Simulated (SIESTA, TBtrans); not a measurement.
# Transport through 5 atomic layers of Ge(001), Ge-terminated, between Fe(100) leads (relaxed at zero bias, lead layers held), part 3 of 4

Aim: how much does the transmission of 5 atomic layers of Ge(001), Ge-terminated, between Fe(100) leads (relaxed at zero bias, lead layers held) hang on the level of theory, and what does each level cost? The current runs along the third cell vector; the first and last atoms are layers of the leads.

SIESTA 5.4.2 and TBtrans 5.4.2; PBE, numerical atomic orbitals (DZP), PseudoDojo norm-conserving files converted to PSML; other levels are named step by step (the session's first sound run).

So far. Step 3 (One principal layer of the lead): SIESTA lists orbital radii in bohr. The longest on the lead's atoms, 6.58 bohr, is 3.48 Å, so two such orbitals overlap up to 6.96 Å; the nearest atoms of layers two apart are 10.11 Å apart. The projectors of the pseudopotentials let the Hamiltonian reach a little farther than the overlap. Step 4 (Self-consistent junction, 0 V, case PBE, DZP, periodic): This run is periodic; the leads' self-energies come in only at the next step.

## Step 5: Transmission at zero bias, case PBE, DZP, periodic

This step: PBE, numerical atomic orbitals (DZP), PseudoDojo norm-conserving files converted to PSML; Hamiltonian of the periodic cell between leads' self-energies (TBtrans 5.4.2).

With the Hamiltonian fixed, the transmission follows on an energy grid along the real axis; no further self-consistency is needed.

Contents of TBT.fdf:

```
TS.Voltage 0 eV
TBT.HS DEV.TSHS
%block TBT.k
  12 0 0 0.0
  0 12 0 0.0
  0 0 1 0.0
%endblock TBT.k
%block TBT.Contour.line
  from -1.02 eV to 1.02 eV
  delta 0.04 eV
  method mid-rule
%endblock TBT.Contour.line
TBT.T.Bulk true
TBT.DOS.Gf true
TBT.T.Eig 0
TBT.Elecs.Eta 0.0001 eV
%include DEV.fdf
```

Run with:

```
> OMP_NUM_THREADS=1 mpirun -n 8 tbtrans TBT.fdf > periodic.tbt0.out
```

Output:

```text
[set-up: chosen lines alone; mixer, timer, moment and ruler lines and repeats of a warning are left out throughout]
                           *  WELCOME TO TBtrans  *
reinit: Reading from file TBT.fdf
reinit: System Label: DEV
tbt: Number of transport k-points = 74
tbt: Electronic temperature (reference)             =  300.0000 K
tbt: No applied bias
tbt:           >> Electrodes <<
tbt: >> Left
tbt:   Chemical shift                               =    0.000000 eV
tbt:   Electronic temperature                       =  300.000000 K
tbt:   Electrode self-energy imaginary Eta          =  0.1000E-03 eV
tbt: >> Right
tbt:   Chemical shift                               =    0.000000 eV
tbt:   Electronic temperature                       =  300.000000 K
tbt:   Electrode self-energy imaginary Eta          =  0.1000E-03 eV
ts:              >> TBtrans contour <<
 Left principal cell is perfect!
 Right principal cell is perfect!
Region (15): [A]-device
  [ 13 -- 27 ]
  [ 1 -- 12 ]
  [ 13 -- 18 ]
  [ 28 -- 39 ]
  [ 21 -- 27 ]
Region (3): [TRI] device region
tbt: [memory] sum of electrode and sparse: 20.168 MB
tbt: Estimated file size of DEV.TBT_UP.nc: 10.649 MB
[...]
Currents (ensure entire Fermi function window):
Left -> Right, V [V] / I [A]:  0.00000     V /  0.00000     A
Left -> Right, V [V] / P [W]:  0.00000     V /  0.00000     W
[...]
tbt: Estimated file size of DEV.TBT_DN.nc: 10.649 MB
[...]
Currents (ensure entire Fermi function window):
Left -> Right, V [V] / I [A]:  0.00000     V /  0.00000     A
Left -> Right, V [V] / P [W]:  0.00000     V /  0.00000     W
```

The job ended after 32 min (8 MPI ranks of Arm Neoverse N1, shared host; peak memory 0.62 GiB).

Numbers from this step:

| Property | Result |
| --- | --- |
| transmission of spin up | 0.5888 |
| transmission of spin down | 0.1221 |
| open channels, spin up | 4.037 |
| open channels, spin down | 1.735 |
| conductance | 0.3706 G₀ |
| conductance per area | 1.79e14 S/m² |

Each spin. Table of transmission by energy, zero at the Fermi level:

| energy (eV) | up | down |
| --- | --- | --- |
| -1.000 | 0.700 | 0.300 |
| -0.920 | 0.724 | 0.319 |
| -0.880 | 0.805 | 0.283 |
| -0.800 | 0.757 | 0.247 |
| -0.720 | 0.800 | 0.285 |
| -0.600 | 0.715 | 0.352 |
| -0.520 | 0.671 | 0.381 |
| -0.440 | 0.631 | 0.391 |
| -0.320 | 0.635 | 0.448 |
| -0.240 | 0.632 | 0.416 |
| -0.200 | 0.662 | 0.344 |
| -0.160 | 0.651 | 0.183 |
| -0.040 | 0.604 | 0.0871 |
| 0.000 | 0.589 | 0.122 |
| 0.040 | 0.595 | 0.210 |
| 0.160 | 0.612 | 0.152 |
| 0.240 | 0.631 | 0.133 |
| 0.320 | 0.632 | 0.179 |
| 0.440 | 0.671 | 0.264 |
| 0.480 | 0.730 | 0.235 |
| 0.520 | 0.682 | 0.223 |
| 0.600 | 0.718 | 0.228 |
| 0.720 | 0.800 | 0.144 |
| 0.800 | 0.788 | 0.0797 |
| 0.920 | 0.770 | 0.340 |
| 1.000 | 0.851 | 0.314 |

At the mean Fermi level; k in fractions of b1, b2. Transmission by k, spin up, the first 40 of 74 rows:

| k1 | k2 | weight | t |
| --- | --- | --- | --- |
| -0.4167 | 0 | 0.01389 | 1.248 |
| -0.3333 | 0 | 0.01389 | 1.165 |
| -0.25 | 0 | 0.01389 | 0.9249 |
| -0.1667 | 0 | 0.01389 | 0.4987 |
| -0.08333 | 0 | 0.01389 | 1.689 |
| 0 | 0 | 0.006944 | 1.696 |
| 0.5 | 0 | 0.006944 | 1.239 |
| -0.4167 | 0.08333 | 0.01389 | 0.8246 |
| -0.3333 | 0.08333 | 0.01389 | 1.009 |
| -0.25 | 0.08333 | 0.01389 | 1.212 |
| -0.1667 | 0.08333 | 0.01389 | 0.4271 |
| -0.08333 | 0.08333 | 0.01389 | 1.462 |
| 0 | 0.08333 | 0.01389 | 1.682 |
| 0.08333 | 0.08333 | 0.01389 | 1.462 |
| 0.1667 | 0.08333 | 0.01389 | 0.4271 |
| 0.25 | 0.08333 | 0.01389 | 1.212 |
| 0.3333 | 0.08333 | 0.01389 | 1.009 |
| 0.4167 | 0.08333 | 0.01389 | 0.8246 |
| 0.5 | 0.08333 | 0.01389 | 0.779 |
| -0.4167 | 0.1667 | 0.01389 | 0.3159 |
| -0.3333 | 0.1667 | 0.01389 | 0.4715 |
| -0.25 | 0.1667 | 0.01389 | 0.7683 |
| -0.1667 | 0.1667 | 0.01389 | 1.119 |
| -0.08333 | 0.1667 | 0.01389 | 0.4317 |
| 0 | 0.1667 | 0.01389 | 0.4907 |
| 0.08333 | 0.1667 | 0.01389 | 0.4317 |
| 0.1667 | 0.1667 | 0.01389 | 1.119 |
| 0.25 | 0.1667 | 0.01389 | 0.7683 |
| 0.3333 | 0.1667 | 0.01389 | 0.4715 |
| 0.4167 | 0.1667 | 0.01389 | 0.3159 |
| 0.5 | 0.1667 | 0.01389 | 0.2892 |
| -0.4167 | 0.25 | 0.01389 | 0.03433 |
| -0.3333 | 0.25 | 0.01389 | 0.08705 |
| -0.25 | 0.25 | 0.01389 | 0.07617 |
| -0.1667 | 0.25 | 0.01389 | 0.7905 |
| -0.08333 | 0.25 | 0.01389 | 1.203 |
| 0 | 0.25 | 0.01389 | 0.9234 |
| 0.08333 | 0.25 | 0.01389 | 1.203 |
| 0.1667 | 0.25 | 0.01389 | 0.7905 |
| 0.25 | 0.25 | 0.01389 | 0.07617 |

Mulliken DOS an atom, spin up over height of the atomic layer and energy from the Fermi level.

Ten even steps from '0' (0.10 states/eV) to '9' (2.54 states/eV), each cell a mean:
```
0000000000
0000000000
0000000000
0000000000
0000000000
0000000000
0000000000
0000000000
0000000000
0000000001
1000000011
2000000012
2000000022
2100000122
2100000123
3100000133
3100000132
3100000132
3100000243
4200000243
5200000255
7400000379
```
Columns: height of the atomic layer (Å) from 9.18 to 22.6 (not evenly spaced); rows upwards: energy from the Fermi level (eV) from -1 to 1.

At the mean Fermi level; k in fractions of b1, b2. Transmission by k, spin down, the first 40 of 74 rows:

| k1 | k2 | weight | t |
| --- | --- | --- | --- |
| -0.4167 | 0 | 0.01389 | 0.2045 |
| -0.3333 | 0 | 0.01389 | 0.2549 |
| -0.25 | 0 | 0.01389 | 0.2624 |
| -0.1667 | 0 | 0.01389 | 0.1381 |
| -0.08333 | 0 | 0.01389 | 0.2478 |
| 0 | 0 | 0.006944 | 0.4869 |
| 0.5 | 0 | 0.006944 | 0.1464 |
| -0.4167 | 0.08333 | 0.01389 | 0.08494 |
| -0.3333 | 0.08333 | 0.01389 | 0.1299 |
| -0.25 | 0.08333 | 0.01389 | 0.2241 |
| -0.1667 | 0.08333 | 0.01389 | 0.1867 |
| -0.08333 | 0.08333 | 0.01389 | 0.9619 |
| 0 | 0.08333 | 0.01389 | 0.2495 |
| 0.08333 | 0.08333 | 0.01389 | 0.9619 |
| 0.1667 | 0.08333 | 0.01389 | 0.1867 |
| 0.25 | 0.08333 | 0.01389 | 0.2241 |
| 0.3333 | 0.08333 | 0.01389 | 0.1299 |
| 0.4167 | 0.08333 | 0.01389 | 0.08494 |
| 0.5 | 0.08333 | 0.01389 | 0.1172 |
| -0.4167 | 0.1667 | 0.01389 | 0.001274 |
| -0.3333 | 0.1667 | 0.01389 | 0.03161 |
| -0.25 | 0.1667 | 0.01389 | 0.02206 |
| -0.1667 | 0.1667 | 0.01389 | 0.01011 |
| -0.08333 | 0.1667 | 0.01389 | 0.1873 |
| 0 | 0.1667 | 0.01389 | 0.1399 |
| 0.08333 | 0.1667 | 0.01389 | 0.1873 |
| 0.1667 | 0.1667 | 0.01389 | 0.01011 |
| 0.25 | 0.1667 | 0.01389 | 0.02206 |
| 0.3333 | 0.1667 | 0.01389 | 0.03161 |
| 0.4167 | 0.1667 | 0.01389 | 0.001274 |
| 0.5 | 0.1667 | 0.01389 | 0.1329 |
| -0.4167 | 0.25 | 0.01389 | 4.47e-4 |
| -0.3333 | 0.25 | 0.01389 | 0.003234 |
| -0.25 | 0.25 | 0.01389 | 0.01806 |
| -0.1667 | 0.25 | 0.01389 | 0.02925 |
| -0.08333 | 0.25 | 0.01389 | 0.1848 |
| 0 | 0.25 | 0.01389 | 0.2225 |
| 0.08333 | 0.25 | 0.01389 | 0.1848 |
| 0.1667 | 0.25 | 0.01389 | 0.02925 |
| 0.25 | 0.25 | 0.01389 | 0.01806 |

Mulliken DOS an atom, spin down over height of the atomic layer and energy from the Fermi level.

Ten even steps from '_' (0.08 states/eV) to '@' (3.24 states/eV), each cell a mean:
```
..::__________::....
..::__________::....
__..__________..____
..@@....______--__..
__..__________..____
__..__________..____
__::__________::____
__::__________::____
__::__________::____
..%%________..##..__
..++__________**..__
..==__________--..__
..::__________::..__
..::__________::....
....__________......
....__________......
..::__________::::::
::::__________::::::
::::__________::::--
::::__________::::--
::::__________::----
::::__________::::--
```
Columns: height of the atomic layer (Å) from 9.18 to 22.6 (not evenly spaced); rows upwards: energy from the Fermi level (eV) from -1 to 1.

Each spin. Open channels of the lead against energy, zero at the Fermi level:

| energy (eV) | up | down |
| --- | --- | --- |
| -1.000 | 5.36 | 4.30 |
| -0.960 | 5.45 | 4.46 |
| -0.880 | 5.33 | 5.26 |
| -0.840 | 5.25 | 5.15 |
| -0.800 | 5.14 | 5.37 |
| -0.720 | 4.79 | 5.26 |
| -0.680 | 4.73 | 5.29 |
| -0.640 | 4.62 | 4.96 |
| -0.560 | 4.70 | 4.62 |
| -0.520 | 4.62 | 4.15 |
| -0.440 | 4.48 | 4.02 |
| -0.400 | 4.62 | 3.68 |
| -0.360 | 4.62 | 3.49 |
| -0.280 | 4.37 | 2.77 |
| -0.240 | 4.23 | 2.40 |
| -0.200 | 4.18 | 2.15 |
| -0.120 | 4.20 | 1.93 |
| -0.080 | 4.48 | 1.85 |
| -0.040 | 4.15 | 1.73 |
| 0.000 | 4.04 | 1.73 |
| 0.040 | 3.92 | 1.73 |
| 0.080 | 3.73 | 1.68 |
| 0.120 | 3.10 | 1.73 |
| 0.200 | 2.66 | 1.57 |
| 0.240 | 2.46 | 1.57 |
| 0.280 | 2.27 | 1.54 |
| 0.360 | 2.01 | 1.57 |
| 0.400 | 1.98 | 1.73 |
| 0.440 | 1.98 | 1.79 |
| 0.520 | 2.08 | 1.91 |
| 0.560 | 2.13 | 1.97 |
| 0.640 | 2.13 | 2.00 |
| 0.680 | 2.13 | 2.14 |
| 0.720 | 2.19 | 2.19 |
| 0.800 | 2.19 | 2.52 |
| 0.840 | 2.21 | 2.80 |
| 0.880 | 2.27 | 3.16 |
| 0.960 | 2.27 | 3.41 |
| 1.000 | 2.27 | 3.75 |

Each spin; device region. Table of density of states by energy, zero at the Fermi level; read off at these points; values in states/eV:

| energy (eV) | up | down |
| --- | --- | --- |
| -1.000 | 17.3 | 11.1 |
| -0.960 | 19.9 | 10.1 |
| -0.880 | 12.2 | 10.6 |
| -0.840 | 11.0 | 10.6 |
| -0.800 | 9.57 | 10.5 |
| -0.720 | 10.0 | 9.68 |
| -0.680 | 8.74 | 9.45 |
| -0.640 | 8.70 | 9.79 |
| -0.560 | 8.30 | 7.72 |
| -0.520 | 8.08 | 7.94 |
| -0.440 | 7.61 | 6.93 |
| -0.400 | 7.59 | 6.88 |
| -0.360 | 7.30 | 6.77 |
| -0.280 | 7.05 | 8.64 |
| -0.240 | 6.81 | 7.89 |
| -0.200 | 6.97 | 7.89 |
| -0.120 | 6.25 | 5.70 |
| -0.080 | 6.23 | 8.29 |
| -0.040 | 5.78 | 7.60 |
| 0.000 | 5.04 | 12.3 |
| 0.040 | 4.61 | 9.89 |
| 0.080 | 4.23 | 13.3 |
| 0.120 | 4.30 | 5.63 |
| 0.200 | 3.38 | 6.50 |
| 0.240 | 3.48 | 3.87 |
| 0.280 | 2.94 | 5.83 |
| 0.360 | 2.38 | 4.76 |
| 0.400 | 2.41 | 7.07 |
| 0.440 | 2.60 | 5.19 |
| 0.520 | 2.40 | 4.23 |
| 0.560 | 2.21 | 5.31 |
| 0.640 | 2.21 | 3.51 |
| 0.680 | 2.47 | 26.1 |
| 0.720 | 2.36 | 4.35 |
| 0.800 | 2.18 | 5.65 |
| 0.840 | 2.21 | 5.33 |
| 0.880 | 2.27 | 7.26 |
| 0.960 | 2.60 | 7.50 |
| 1.000 | 2.34 | 7.68 |

The conductance is 0.371 G0. By hand: With G0 = 2e²/h = 77.48 µS, G = 0.371 × 77.48 µS = 28.7 µS, a resistance of 34.8 kΩ a cell. Per area that is a resistance of 0.00558 Ω µm².

## Step 6: The junction at zero bias, case basis SZP

This step: PBE, numerical atomic orbitals (SZP), PseudoDojo norm-conserving files converted to PSML; periodic run of the junction (SIESTA 5.4.2).

Changed here: basis SZP. A smaller basis is cheaper as a rule and a larger one more complete; the conductance shows what that is worth. The electrode was run again at this level first.

Contents of DEV.fdf:

```
SystemLabel DEV
NumberOfAtoms 39
NumberOfSpecies 2
%block ChemicalSpeciesLabel
  1 26 Fe
  2 32 Ge
%endblock ChemicalSpeciesLabel
LatticeConstant 1.0 Ang
%block LatticeVectors
  4.002224 0.000000 0.000000
  0.000000 4.002224 0.000000
  0.000000 0.000000 31.809970
%endblock LatticeVectors
AtomicCoordinatesFormat Ang
%block AtomicCoordinatesAndAtomicSpecies
  0.000000 0.000000 0.707500 1
  2.001112 2.001112 0.707500 1
  2.001112 0.000000 2.122500 1
  0.000000 2.001112 2.122500 1
  0.000000 0.000000 3.537500 1
  2.001112 2.001112 3.537500 1
  2.001112 0.000000 4.952500 1
  0.000000 2.001112 4.952500 1
  0.000000 0.000000 6.367500 1
  2.001112 2.001112 6.367500 1
  2.001112 0.000000 7.782500 1
  0.000000 2.001112 7.782500 1
  0.000000 0.000000 9.183607 1
  2.001112 2.001112 9.185432 1
  2.001112 0.000000 10.583001 1
  0.000000 2.001112 10.582625 1
  0.000000 0.000000 12.025570 2
  2.001112 0.000001 13.691972 2
  2.001112 2.001113 15.198527 2
  0.000001 2.001112 16.704791 2
  0.000000 0.000000 18.375491 2
  2.001109 -0.000000 19.818598 1
  -0.000000 2.001112 19.819486 1
  0.000027 0.000003 21.220514 1
  2.001112 2.001112 21.219396 1
  2.001111 -0.000000 22.624111 1
  -0.000001 2.001112 22.626178 1
  0.000000 0.000000 24.027470 1
  2.001112 2.001112 24.027470 1
  2.001112 0.000000 25.442470 1
  0.000000 2.001112 25.442470 1
  0.000000 0.000000 26.857470 1
  2.001112 2.001112 26.857470 1
  2.001112 0.000000 28.272470 1
  0.000000 2.001112 28.272470 1
  0.000000 0.000000 29.687470 1
  2.001112 2.001112 29.687470 1
  2.001112 0.000000 31.102470 1
  0.000000 2.001112 31.102470 1
%endblock AtomicCoordinatesAndAtomicSpecies
%block DM.InitSpin
  1 2.50
  2 2.50
  3 2.50
  4 2.50
  5 2.50
  6 2.50
  7 2.50
  8 2.50
  9 2.50
  10 2.50
  11 2.50
  12 2.50
  13 2.50
  14 2.50
  15 2.50
  16 2.50
  22 2.50
  23 2.50
  24 2.50
  25 2.50
  26 2.50
  27 2.50
  28 2.50
  29 2.50
  30 2.50
  31 2.50
  32 2.50
  33 2.50
  34 2.50
  35 2.50
  36 2.50
  37 2.50
  38 2.50
  39 2.50
%endblock DM.InitSpin
XC.Functional GGA
XC.Authors PBE
PAO.BasisSize SZP
PAO.EnergyShift 0.01 Ry
PAO.SplitNorm 0.15
Mesh.Cutoff 300 Ry
ElectronicTemperature 300 K
Spin polarized
MaxSCFIterations 200
SCF.MustConverge true
SCF.DM.Tolerance 0.0001
SCF.H.Tolerance 0.001 eV
SCF.Mixer.Method Pulay
SCF.Mixer.Weight 0.05
SCF.Mixer.History 10
WriteMullikenPop 1
%block kgrid.MonkhorstPack
  6 0 0 0.0
  0 6 0 0.0
  0 0 2 0.0
%endblock kgrid.MonkhorstPack
%block TS.Elecs
  Left
  Right
%endblock TS.Elecs
%block TS.Elec.Left
  HS ELEC.TSHS
  DM-init bulk
  chemical-potential Left
  semi-inf-direction -A3
  electrode-position 1
  bulk true
  Eta 0.0001 eV
  Out-of-core true
  tbt.Out-of-core false
%endblock TS.Elec.Left
%block TS.Elec.Right
  HS ELEC.TSHS
  DM-init bulk
  chemical-potential Right
  semi-inf-direction +A3
  electrode-position end -1
  bulk true
  Eta 0.0001 eV
  Out-of-core true
  tbt.Out-of-core false
%endblock TS.Elec.Right
%block TS.ChemPots
  Left
  Right
%endblock TS.ChemPots
%block TS.ChemPot.Left
  mu V/2
  contour.eq
    begin
      C-Left
      T-Left
    end
%endblock TS.ChemPot.Left
%block TS.Contour.C-Left
  part circle
  from -110.0 eV + V/2 to -10 kT + V/2
  points 40
  method g-legendre
%endblock TS.Contour.C-Left
%block TS.Contour.T-Left
  part tail
  from prev to inf
  points 10
  method g-fermi
%endblock TS.Contour.T-Left
%block TS.ChemPot.Right
  mu -V/2
  contour.eq
    begin
      C-Right
      T-Right
    end
%endblock TS.ChemPot.Right
%block TS.Contour.C-Right
  part circle
  from -110.0 eV - V/2 to -10 kT - V/2
  points 40
  method g-legendre
%endblock TS.Contour.C-Right
%block TS.Contour.T-Right
  part tail
  from prev to inf
  points 10
  method g-fermi
%endblock TS.Contour.T-Right
TS.Elecs.Neglect.Principal true
TS.Contours.Eq.Pole 2.5 eV
%block TS.Contours.nEq
  neq
%endblock TS.Contours.nEq
%block TS.Contour.nEq.neq
  part line
  from -|V|/2 - 5 kT to |V|/2 + 5 kT
  delta 0.02 eV
  method mid-rule
%endblock TS.Contour.nEq.neq
Diag.ParallelOverK true
SaveElectrostaticPotential true
DM.UseSaveDM true
SolutionMethod diagon
TS.HS.Save true
```

Run with:

```
> OMP_NUM_THREADS=1 mpirun -n 8 siesta DEV.fdf > szp.scf0.out
```

Output:

```text
[...]
initatomlists: Number of atoms, orbitals, and projectors:     39   512   702
siesta: k-grid: Number of k-points = 46
Attempting to read DM from file... Failed...
InitMesh: MESH = 48 x 48 x 360 = 829440
[...]
iscf     Eharris(eV)        E_KS(eV)     FreeEng(eV)     dDmax    Ef(eV) dHmax(eV)
[...]
scf:   50  -128053.400279  -128053.400264  -128053.484199  0.000079 -4.059649  0.001738
   scf:   51  -128053.400274  -128053.400269  -128053.484199  0.000035 -4.059616  0.001677
   scf:   52  -128053.400280  -128053.400274  -128053.484200  0.000036 -4.059593  0.001440
   scf:   53  -128053.400279  -128053.400277  -128053.484200  0.000040 -4.059569  0.000923
[...]
SCF Convergence by DM+H criterion
max |DM_out - DM_in|         :     0.0000401356
max |H_out - H_in|      (eV) :     0.0009226732
SCF cycle converged after 53 iterations
siesta:         Total = -128053.400277
siesta:         Fermi =      -4.059569
Job completed
```

It took 15 min on 8 MPI ranks; peak memory 2.3 GiB.

This step gave:

```yaml
free_energy: -128053.4842 eV
fermi_energy: -4.060 eV
orbitals: 512
```

Mulliken moment by element, in μB:

| element | atoms | mean | spread (r.m.s.) | least | largest |
| --- | --- | --- | --- | --- | --- |
| Fe | 34 | 2.22 | 0.15 | 2.10 | 2.62 |
| Ge | 5 | -0.07 | 0.13 | -0.23 | 0.03 |

The atoms farthest from the mean of their element:

| atom | x, y, z (Å) | Mulliken moment (μB) |
| --- | --- | --- |
| Fe23 | 0.00, 2.00, 19.82 | 2.62 |
| Fe15 | 2.00, 0.00, 10.58 | 2.62 |
| Fe22 | 2.00, 0.00, 19.82 | 2.61 |
| Fe16 | 0.00, 2.00, 10.58 | 2.60 |
| Ge21 | 0.00, 0.00, 18.38 | -0.23 |
| Ge17 | 0.00, 0.00, 12.03 | -0.23 |
| Fe29 | 2.00, 2.00, 24.03 | 2.10 |
| Ge18 | 2.00, 0.00, 13.69 | 0.03 |

The largest force on an atom between the electrode layers is 0.41 eV/Å.

(Part 3 of 4 ends here.)

[Logs are printed without paths, hosts, clocks, repeated set-up lines and the standing remarks that a program may print on its own settings, such as how far it seeks lower states.]

[Hosts, paths, dates, database ids (printed as entryN), source tags and the programs' standing remarks are cut or masked in the printed files.]

[The hand estimate by Mott's formula is printed only where it lies within 25 % of the full integral.]
